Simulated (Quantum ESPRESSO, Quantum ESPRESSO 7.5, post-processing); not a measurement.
**2H-MoSe2, 1 layer: cutoff convergence**

Wanted: the cheapest sound input for 2H-MoSe2, 1 layer, from a series that sets result against time.

Main program and level: Quantum ESPRESSO 7.5; plane-wave DFT, PBE, GBRV ultrasoft pseudopotentials.

This is a report of a sequence of runs, with most program output left out.

### Step 1. The structure

The cell holds 3 atoms: 2 Se and 1 Mo. Its edges and angles: a = 3.320 Å, b = 3.320 Å, c = 20.531 Å, α = 90.0°, β = 90.0°, γ = 120.0°. It derives from MoSe2. Vacuum lies along c.

### Step 2. Ground state: ecutwfc 60 Ry, ecutrho 300 Ry

The first run is the reference of the series.

c0.in reads:

```
&control
  prefix = 'c0'
  outdir = './out'
  pseudo_dir = './pseudo'
  calculation = 'scf'
  tprnfor = .true.
/
&system
  ibrav = 0
  nat = 3
  ntyp = 2
  ecutwfc = 60
  ecutrho = 300
  occupations = 'smearing'
  smearing = 'fd'
  degauss = 0.004
  assume_isolated = 'esm'
  esm_bc = 'bc1'
/
&electrons
  conv_thr = 1e-07
  mixing_beta = 0.4
  electron_maxstep = 120
  mixing_mode = 'local-TF'
/
ATOMIC_SPECIES
  Se  78.9710  se_pbe_v1.uspp.F.UPF
  Mo  95.9500  mo_pbe_v1.uspp.F.UPF
CELL_PARAMETERS angstrom
  3.32000000000000 0.00000000000000 0.00000000000000
  -1.66000000000000 2.87520434056434 0.00000000000000
  0.00000000000000 0.00000000000000 20.53106367355032
ATOMIC_POSITIONS crystal
  Se  0.333333333333 0.666666666667 -0.085993198640
  Mo  0.000000000000 0.000000000000 0.000000000000
  Se  0.333333333333 0.666666666667 0.085993198640
K_POINTS automatic
  12 12 1 0 0 0
```

Command:

```console
$ OMP_NUM_THREADS=1 mpirun -n 4 pw.x -nk 4 -in c0.in > c0.out
```

The job ended after 42 s (4 MPI ranks of Arm Neoverse V2, shared host; peak memory 0.81 GiB; 2.8 min of CPU time).

Read from the output:

```
free energy                                                    : -3084.2124 eV
Fermi energy                                                   : -4.56 eV
valence top, on the run's zero                                 : -5.178 eV
conduction bottom, on the run's zero                           : -3.884 eV
gap by band count                                              : 1.294 eV
vacuum line at the lower end of the cell, over the valence top : 5.178 eV
vacuum line at the upper end of the cell, over the valence top : 5.178 eV
```

Electrostatic potential energy of an electron; zero at the highest filled level of the SCF mesh. Table of potential energy, planar mean by z:

| z (Å) | potential energy, planar mean (eV) |
| --- | --- |
| -10.0 | 5.18 |
| -9.5 | 5.18 |
| -9.0 | 5.18 |
| -8.5 | 5.18 |
| -8.0 | 5.18 |
| -7.5 | 5.18 |
| -7.0 | 5.18 |
| -6.5 | 5.18 |
| -6.0 | 5.18 |
| -5.5 | 5.18 |
| -5.0 | 5.17 |
| -4.5 | 5.16 |
| -4.0 | 5.11 |
| -3.5 | 4.88 |
| -3.0 | 3.85 |
| -2.5 | -0.728 |
| -2.0 | -13.2 |
| -1.5 | -12.9 |
| -1.0 | -3.72 |
| -0.5 | -11.9 |
| 0.0 | -24.5 |
| 0.5 | -11.9 |
| 1.0 | -3.72 |
| 1.5 | -12.9 |
| 2.0 | -13.2 |
| 2.5 | -0.728 |
| 3.0 | 3.85 |
| 3.5 | 4.88 |
| 4.0 | 5.11 |
| 4.5 | 5.16 |
| 5.0 | 5.17 |
| 5.5 | 5.18 |
| 6.0 | 5.18 |
| 6.5 | 5.18 |
| 7.0 | 5.18 |
| 7.5 | 5.18 |
| 8.0 | 5.18 |
| 8.5 | 5.18 |
| 9.0 | 5.18 |
| 9.5 | 5.18 |
| 10.0 | 5.18 |

The program's own clock; routines nest. Time by routine:

| routine | wall time (s) | calls |
| --- | --- | --- |
| PWSCF | 41.45 | 1 |
| electrons | 39.77 | 1 |
| c_bands | 21.97 | 17 |
| cegterg | 18.81 | 85 |
| h_psi | 14.13 | 502 |
| fftw | 11.76 | 11521 |
| vloc_psi | 11.66 | 502 |
| mix_rho | 8.06 | 17 |
| sum_band | 5.29 | 17 |
| ffts | 4.99 | 1879 |
| newd | 2.91 | 17 |
| v_of_rho | 1.65 | 17 |
| calbec | 1.56 | 607 |
| add_vuspsi | 1.23 | 502 |

The vacuum levels are read from the outermost 0.7 Å of the cell on either side.

The run needed 16 iterations to bring the estimated error under 1e-07 Ry; the largest force on any atom, held or free, is 1.37 eV/Å.

Inside the slab this potential holds the local part of the pseudopotentials, which can be repulsive at the nuclei; only its value in the vacuum has a meaning of its own.

### Step 3. SCF with pw.x: ecutwfc 50 Ry, ecutrho 250 Ry

c1.in is the input of step 2 with these lines changed:

```diff
@@ -1,3 +1,3 @@
 &control
-  prefix = 'c0'
+  prefix = 'c1'
   outdir = './out'
@@ -11,4 +11,4 @@
   ntyp = 2
-  ecutwfc = 60
-  ecutrho = 300
+  ecutwfc = 50
+  ecutrho = 250
   occupations = 'smearing'
```

Command:

```console
$ OMP_NUM_THREADS=1 mpirun -n 4 pw.x -nk 4 -in c1.in > c1.out
```

Run time: 35 s. Hardware: 4 MPI ranks; peak memory 0.66 GiB.

Read from the output:

* free energy: -3084.2103 eV
* Fermi energy: -4.563 eV
* valence top, on the run's zero: -5.181 eV
* conduction bottom, on the run's zero: -3.887 eV
* gap by band count: 1.293 eV
* vacuum line at the lower end of the cell, over the valence top: 5.181 eV
* vacuum line at the upper end of the cell, over the valence top: 5.181 eV

The program's own clock; routines nest. Time by routine:

| routine | wall time (s) | calls |
| --- | --- | --- |
| PWSCF | 34.69 | 1 |
| electrons | 33.25 | 1 |
| c_bands | 19.01 | 18 |
| cegterg | 16.3 | 90 |
| h_psi | 12.92 | 501 |
| fftw | 11.54 | 11570 |
| vloc_psi | 11.06 | 501 |
| mix_rho | 5.96 | 18 |
| sum_band | 4.67 | 18 |
| ffts | 3.44 | 2004 |
| newd | 2.35 | 18 |
| v_of_rho | 1.33 | 18 |
| calbec | 1.18 | 611 |
| init_run | 0.95 | 1 |

Counted from each run's own zero (the valence top), the vacuum level differs from the first run's by +3 meV.

### Step 4. Ground state: ecutwfc 40 Ry, ecutrho 200 Ry

c2.in is the input of step 3 with these lines changed:

```diff
@@ -1,3 +1,3 @@
 &control
-  prefix = 'c1'
+  prefix = 'c2'
   outdir = './out'
@@ -11,4 +11,4 @@
   ntyp = 2
-  ecutwfc = 50
-  ecutrho = 250
+  ecutwfc = 40
+  ecutrho = 200
   occupations = 'smearing'
```

Command:

```console
$ OMP_NUM_THREADS=1 mpirun -n 4 pw.x -nk 4 -in c2.in > c2.out
```

It took 19 s on 4 MPI ranks; peak memory 0.44 GiB; 77 s of CPU time.

This step gave:

- free energy: -3084.1962 eV
- Fermi energy: -4.566 eV
- valence top, on the run's zero: -5.184 eV
- conduction bottom, on the run's zero: -3.890 eV
- gap by band count: 1.294 eV
- vacuum line at the lower end of the cell, over the valence top: 5.184 eV
- vacuum line at the upper end of the cell, over the valence top: 5.184 eV

The program's own clock; routines nest. Time by routine:

| routine | wall time (s) | calls |
| --- | --- | --- |
| PWSCF | 18.79 | 1 |
| electrons | 17.74 | 1 |
| c_bands | 9.83 | 16 |
| cegterg | 8.21 | 80 |
| h_psi | 5.95 | 455 |
| fftw | 4.8 | 10380 |
| vloc_psi | 4.75 | 455 |
| mix_rho | 3 | 16 |
| sum_band | 2.59 | 16 |
| newd | 1.53 | 16 |
| ffts | 1.48 | 1754 |
| v_of_rho | 0.87 | 16 |
| calbec | 0.76 | 555 |
| init_run | 0.66 | 1 |

Counted from each run's own zero (the valence top), the vacuum level differs from the first run's by +6 meV.

### Step 5. Ground state: ecutwfc 34 Ry, ecutrho 170 Ry

c3.in is the input of step 4 with these lines changed:

```diff
@@ -1,3 +1,3 @@
 &control
-  prefix = 'c2'
+  prefix = 'c3'
   outdir = './out'
@@ -11,4 +11,4 @@
   ntyp = 2
-  ecutwfc = 40
-  ecutrho = 200
+  ecutwfc = 34
+  ecutrho = 170
   occupations = 'smearing'
```

Command:

```console
$ OMP_NUM_THREADS=1 mpirun -n 4 pw.x -nk 4 -in c3.in > c3.out
```

It took 17 s on 4 MPI ranks; peak memory 0.44 GiB; 66 s of CPU time.

Read from the output:

- free energy: -3084.1915 eV
- Fermi energy: -4.569 eV
- valence top, on the run's zero: -5.187 eV
- conduction bottom, on the run's zero: -3.894 eV
- gap by band count: 1.293 eV
- vacuum line at the lower end of the cell, over the valence top: 5.187 eV
- vacuum line at the upper end of the cell, over the valence top: 5.187 eV

The program's own clock; routines nest. Time by routine:

| routine | wall time (s) | calls |
| --- | --- | --- |
| PWSCF | 16.1 | 1 |
| electrons | 15.15 | 1 |
| c_bands | 8.54 | 15 |
| cegterg | 7.51 | 75 |
| h_psi | 5.83 | 423 |
| fftw | 5.09 | 9761 |
| vloc_psi | 4.92 | 423 |
| mix_rho | 2.73 | 15 |
| sum_band | 2.15 | 15 |
| ffts | 1.6 | 1603 |
| newd | 1.13 | 15 |
| v_of_rho | 0.65 | 15 |
| init_run | 0.6 | 1 |
| calbec | 0.58 | 518 |

Counted from each run's own zero (the valence top), the vacuum level differs from the first run's by +9 meV.

### Step 6. Self-consistent run: ecutwfc 28 Ry, ecutrho 140 Ry

c4.in is the input of step 5 with these lines changed:

```diff
@@ -1,3 +1,3 @@
 &control
-  prefix = 'c3'
+  prefix = 'c4'
   outdir = './out'
@@ -11,4 +11,4 @@
   ntyp = 2
-  ecutwfc = 34
-  ecutrho = 170
+  ecutwfc = 28
+  ecutrho = 140
   occupations = 'smearing'
```

Command:

```console
$ OMP_NUM_THREADS=1 mpirun -n 4 pw.x -nk 4 -in c4.in > c4.out
```

The job ended after 14 s (4 MPI ranks; peak memory 0.37 GiB; 57 s of CPU time).

This step gave:

- free energy: -3084.1493 eV
- Fermi energy: -4.594 eV
- valence top, on the run's zero: -5.210 eV
- conduction bottom, on the run's zero: -3.920 eV
- gap by band count: 1.290 eV
- vacuum line at the lower end of the cell, over the valence top: 5.210 eV
- vacuum line at the upper end of the cell, over the valence top: 5.210 eV

The program's own clock; routines nest. Time by routine:

| routine | wall time (s) | calls |
| --- | --- | --- |
| PWSCF | 13.79 | 1 |
| electrons | 13.06 | 1 |
| c_bands | 7.98 | 17 |
| cegterg | 7.19 | 85 |
| h_psi | 5.65 | 509 |
| fftw | 4.96 | 11675 |
| vloc_psi | 4.86 | 509 |
| mix_rho | 2.57 | 17 |
| ffts | 1.67 | 1831 |
| sum_band | 1.53 | 17 |
| newd | 0.53 | 17 |
| calbec | 0.5 | 614 |
| v_of_rho | 0.48 | 17 |
| init_run | 0.47 | 1 |

Counted from each run's own zero (the valence top), the vacuum level differs from the first run's by +32 meV.

### Step 7. Ground state: ecutwfc 22 Ry, ecutrho 110 Ry

c5.in is the input of step 6 with these lines changed:

```diff
@@ -1,3 +1,3 @@
 &control
-  prefix = 'c4'
+  prefix = 'c5'
   outdir = './out'
@@ -11,4 +11,4 @@
   ntyp = 2
-  ecutwfc = 28
-  ecutrho = 140
+  ecutwfc = 22
+  ecutrho = 110
   occupations = 'smearing'
```

Command:

```console
$ OMP_NUM_THREADS=1 mpirun -n 4 pw.x -nk 4 -in c5.in > c5.out
```

Wall time 7.5 s (4 MPI ranks); peak memory 0.31 GiB.

This step gave:

```
free energy                                                    : -3083.9206 eV
Fermi energy                                                   : -4.567 eV
valence top, on the run's zero                                 : -5.185 eV
conduction bottom, on the run's zero                           : -3.890 eV
gap by band count                                              : 1.295 eV
vacuum line at the lower end of the cell, over the valence top : 5.185 eV
vacuum line at the upper end of the cell, over the valence top : 5.185 eV
```

The program's own clock; routines nest. Time by routine:

| routine | wall time (s) | calls |
| --- | --- | --- |
| PWSCF | 6.92 | 1 |
| electrons | 6.35 | 1 |
| c_bands | 3.48 | 19 |
| cegterg | 3.06 | 95 |
| h_psi | 2.11 | 444 |
| vloc_psi | 1.61 | 444 |
| fftw | 1.57 | 10725 |
| mix_rho | 1.06 | 19 |
| sum_band | 0.94 | 19 |
| ffts | 0.51 | 1605 |
| v_of_rho | 0.47 | 19 |
| newd | 0.42 | 19 |
| init_run | 0.35 | 1 |
| calbec | 0.33 | 559 |

Counted from each run's own zero (the valence top), the vacuum level differs from the first run's by +7 meV.

### Step 8. SCF with pw.x: ecutwfc 18 Ry, ecutrho 90 Ry

c6.in is the input of step 7 with these lines changed:

```diff
@@ -1,3 +1,3 @@
 &control
-  prefix = 'c5'
+  prefix = 'c6'
   outdir = './out'
@@ -11,4 +11,4 @@
   ntyp = 2
-  ecutwfc = 22
-  ecutrho = 110
+  ecutwfc = 18
+  ecutrho = 90
   occupations = 'smearing'
```

Command:

```console
$ OMP_NUM_THREADS=1 mpirun -n 4 pw.x -nk 4 -in c6.in > c6.out
```

Run time: 6.5 s. Hardware: 4 MPI ranks; peak memory 0.27 GiB; 26 s of CPU time.

Read from the output:

```
free energy                                                    : -3083.8345 eV
Fermi energy                                                   : -4.633 eV
valence top, on the run's zero                                 : -5.248 eV
conduction bottom, on the run's zero                           : -3.961 eV
gap by band count                                              : 1.287 eV
vacuum line at the lower end of the cell, over the valence top : 5.248 eV
vacuum line at the upper end of the cell, over the valence top : 5.248 eV
```

The program's own clock; routines nest. Time by routine:

| routine | wall time (s) | calls |
| --- | --- | --- |
| PWSCF | 5.94 | 1 |
| electrons | 5.43 | 1 |
| c_bands | 3.27 | 18 |
| cegterg | 2.92 | 90 |
| h_psi | 2.3 | 412 |
| fftw | 2.09 | 9904 |
| vloc_psi | 1.96 | 412 |
| mix_rho | 0.84 | 18 |
| sum_band | 0.8 | 18 |
| ffts | 0.53 | 1292 |
| init_run | 0.32 | 1 |
| newd | 0.29 | 18 |
| v_of_rho | 0.25 | 18 |
| calbec | 0.23 | 522 |

Counted from each run's own zero (the valence top), the vacuum level differs from the first run's by +70 meV.

### Step 9. Self-consistent run: ecutwfc 40 Ry, ecutrho 160 Ry

c7.in is the input of step 8 with these lines changed:

```diff
@@ -1,3 +1,3 @@
 &control
-  prefix = 'c6'
+  prefix = 'c7'
   outdir = './out'
@@ -11,4 +11,4 @@
   ntyp = 2
-  ecutwfc = 18
-  ecutrho = 90
+  ecutwfc = 40
+  ecutrho = 160
   occupations = 'smearing'
```

Command:

```console
$ OMP_NUM_THREADS=1 mpirun -n 4 pw.x -nk 4 -in c7.in > c7.out
```

Run time: 17 s. Hardware: 4 MPI ranks; peak memory 0.44 GiB; 69 s of CPU time.

This step gave:

* free energy: -3084.2062 eV
* Fermi energy: -4.577 eV
* valence top, on the run's zero: -5.194 eV
* conduction bottom, on the run's zero: -3.902 eV
* gap by band count: 1.292 eV
* vacuum line at the lower end of the cell, over the valence top: 5.194 eV
* vacuum line at the upper end of the cell, over the valence top: 5.194 eV

The program's own clock; routines nest. Time by routine:

| routine | wall time (s) | calls |
| --- | --- | --- |
| PWSCF | 16.71 | 1 |
| electrons | 15.83 | 1 |
| c_bands | 9.63 | 17 |
| cegterg | 8.41 | 85 |
| h_psi | 6.17 | 465 |
| fftw | 5.02 | 10507 |
| vloc_psi | 4.96 | 465 |
| mix_rho | 3.2 | 17 |
| sum_band | 1.9 | 17 |
| ffts | 1.59 | 1862 |
| calbec | 0.79 | 570 |
| newd | 0.65 | 17 |
| add_vuspsi | 0.6 | 465 |
| s_psi | 0.59 | 465 |

Counted from each run's own zero (the valence top), the vacuum level differs from the first run's by +16 meV.

### Step 10. Ground state: ecutwfc 40 Ry, ecutrho 320 Ry

c8.in is the input of step 9 with these lines changed:

```diff
@@ -1,3 +1,3 @@
 &control
-  prefix = 'c7'
+  prefix = 'c8'
   outdir = './out'
@@ -12,3 +12,3 @@
   ecutwfc = 40
-  ecutrho = 160
+  ecutrho = 320
   occupations = 'smearing'
```

Command:

```console
$ OMP_NUM_THREADS=1 mpirun -n 4 pw.x -nk 4 -in c8.in > c8.out
```

Wall time 22 s (4 MPI ranks); peak memory 0.74 GiB; 87 s of CPU time.

This step gave:

- free energy: -3084.1937 eV
- Fermi energy: -4.561 eV
- valence top, on the run's zero: -5.179 eV
- conduction bottom, on the run's zero: -3.886 eV
- gap by band count: 1.294 eV
- vacuum line at the lower end of the cell, over the valence top: 5.179 eV
- vacuum line at the upper end of the cell, over the valence top: 5.179 eV

The program's own clock; routines nest. Time by routine:

| routine | wall time (s) | calls |
| --- | --- | --- |
| PWSCF | 21.39 | 1 |
| electrons | 19.92 | 1 |
| c_bands | 9.05 | 15 |
| cegterg | 7.76 | 75 |
| h_psi | 5.67 | 427 |
| fftw | 4.59 | 9705 |
| vloc_psi | 4.55 | 427 |
| sum_band | 3.83 | 15 |
| mix_rho | 2.85 | 15 |
| newd | 2.72 | 15 |
| v_of_rho | 1.64 | 15 |
| ffts | 1.37 | 1629 |
| init_run | 0.88 | 1 |
| calbec | 0.72 | 522 |

Counted from each run's own zero (the valence top), the vacuum level differs from the first run's by +1 meV.

### Step 11. The series side by side

All levels:

| level | vacuum level over the valence top (eV) | its change from the first (meV) | energy from the first (meV an atom) | SCF iterations | wall time (s) | peak memory (GiB) | CPU time (s) |
| --- | --- | --- | --- | --- | --- | --- | --- |
| ecutwfc 60 Ry, ecutrho 300 Ry | 5.178 | 0 | 0 | 16 | 42.01 | 0.81 | 167.6 |
| ecutwfc 50 Ry, ecutrho 250 Ry | 5.181 | 2.87 | 0.6944 | 17 | 35.24 | 0.66 | 140.6 |
| ecutwfc 40 Ry, ecutrho 200 Ry | 5.184 | 5.742 | 5.373 | 15 | 19.34 | 0.44 | 77.01 |
| ecutwfc 34 Ry, ecutrho 170 Ry | 5.187 | 8.87 | 6.951 | 14 | 16.64 | 0.44 | 66.19 |
| ecutwfc 28 Ry, ecutrho 140 Ry | 5.21 | 32.04 | 21.01 | 16 | 14.34 | 0.37 | 57.01 |
| ecutwfc 22 Ry, ecutrho 110 Ry | 5.185 | 7.236 | 97.24 | 18 | 7.47 | 0.31 | 29.55 |
| ecutwfc 18 Ry, ecutrho 90 Ry | 5.248 | 70.15 | 126 | 17 | 6.49 | 0.27 | 25.6 |
| ecutwfc 40 Ry, ecutrho 160 Ry | 5.194 | 15.66 | 2.054 | 16 | 17.26 | 0.44 | 68.69 |
| ecutwfc 40 Ry, ecutrho 320 Ry | 5.179 | 1.114 | 6.232 | 14 | 21.93 | 0.74 | 87.36 |

### Step 12. Results

```json
{
 "vacuum level over the valence top, ecutwfc 60 Ry, ecutrho 300 Ry": "5.178 eV",
 "cheapest step of the main series that, with all steps before it, keeps the vacuum level within 20 meV of the first": "ecutwfc 34 Ry, ecutrho 170 Ry: +9 meV, 66 s of CPU time against 2.8 min",
 "setting with the largest shift of the level": "ecutwfc 18 Ry, ecutrho 90 Ry: +70 meV"
}
```

What this shows: The cheapest step of the main series that, with all steps before it, keeps the vacuum level within 20 meV of the first is ecutwfc 34 Ry, ecutrho 170 Ry: +9 meV, 66 s of CPU time against 2.8 min. Over the series the energy moves by up to 126 meV an atom and the vacuum level by up to 70 meV. The times come from a shared host and are rough. Peak memory is sampled during the run and can miss the peak. The geometry is as built, not relaxed.

[Logs are printed without paths, hosts, clocks, repeated set-up lines and the standing remarks that a program may print on its own settings, such as how far it seeks lower states.]

[Hosts, paths, dates, database ids (printed as entryN), source tags and the programs' standing remarks are cut or masked in the printed files.]

[Maps of the electrostatic potential energy from the unnamed code leave out the sawtooth potential of an applied field or a dipole correction, so their vacuum need not be flat; planar profiles and work functions include it.]
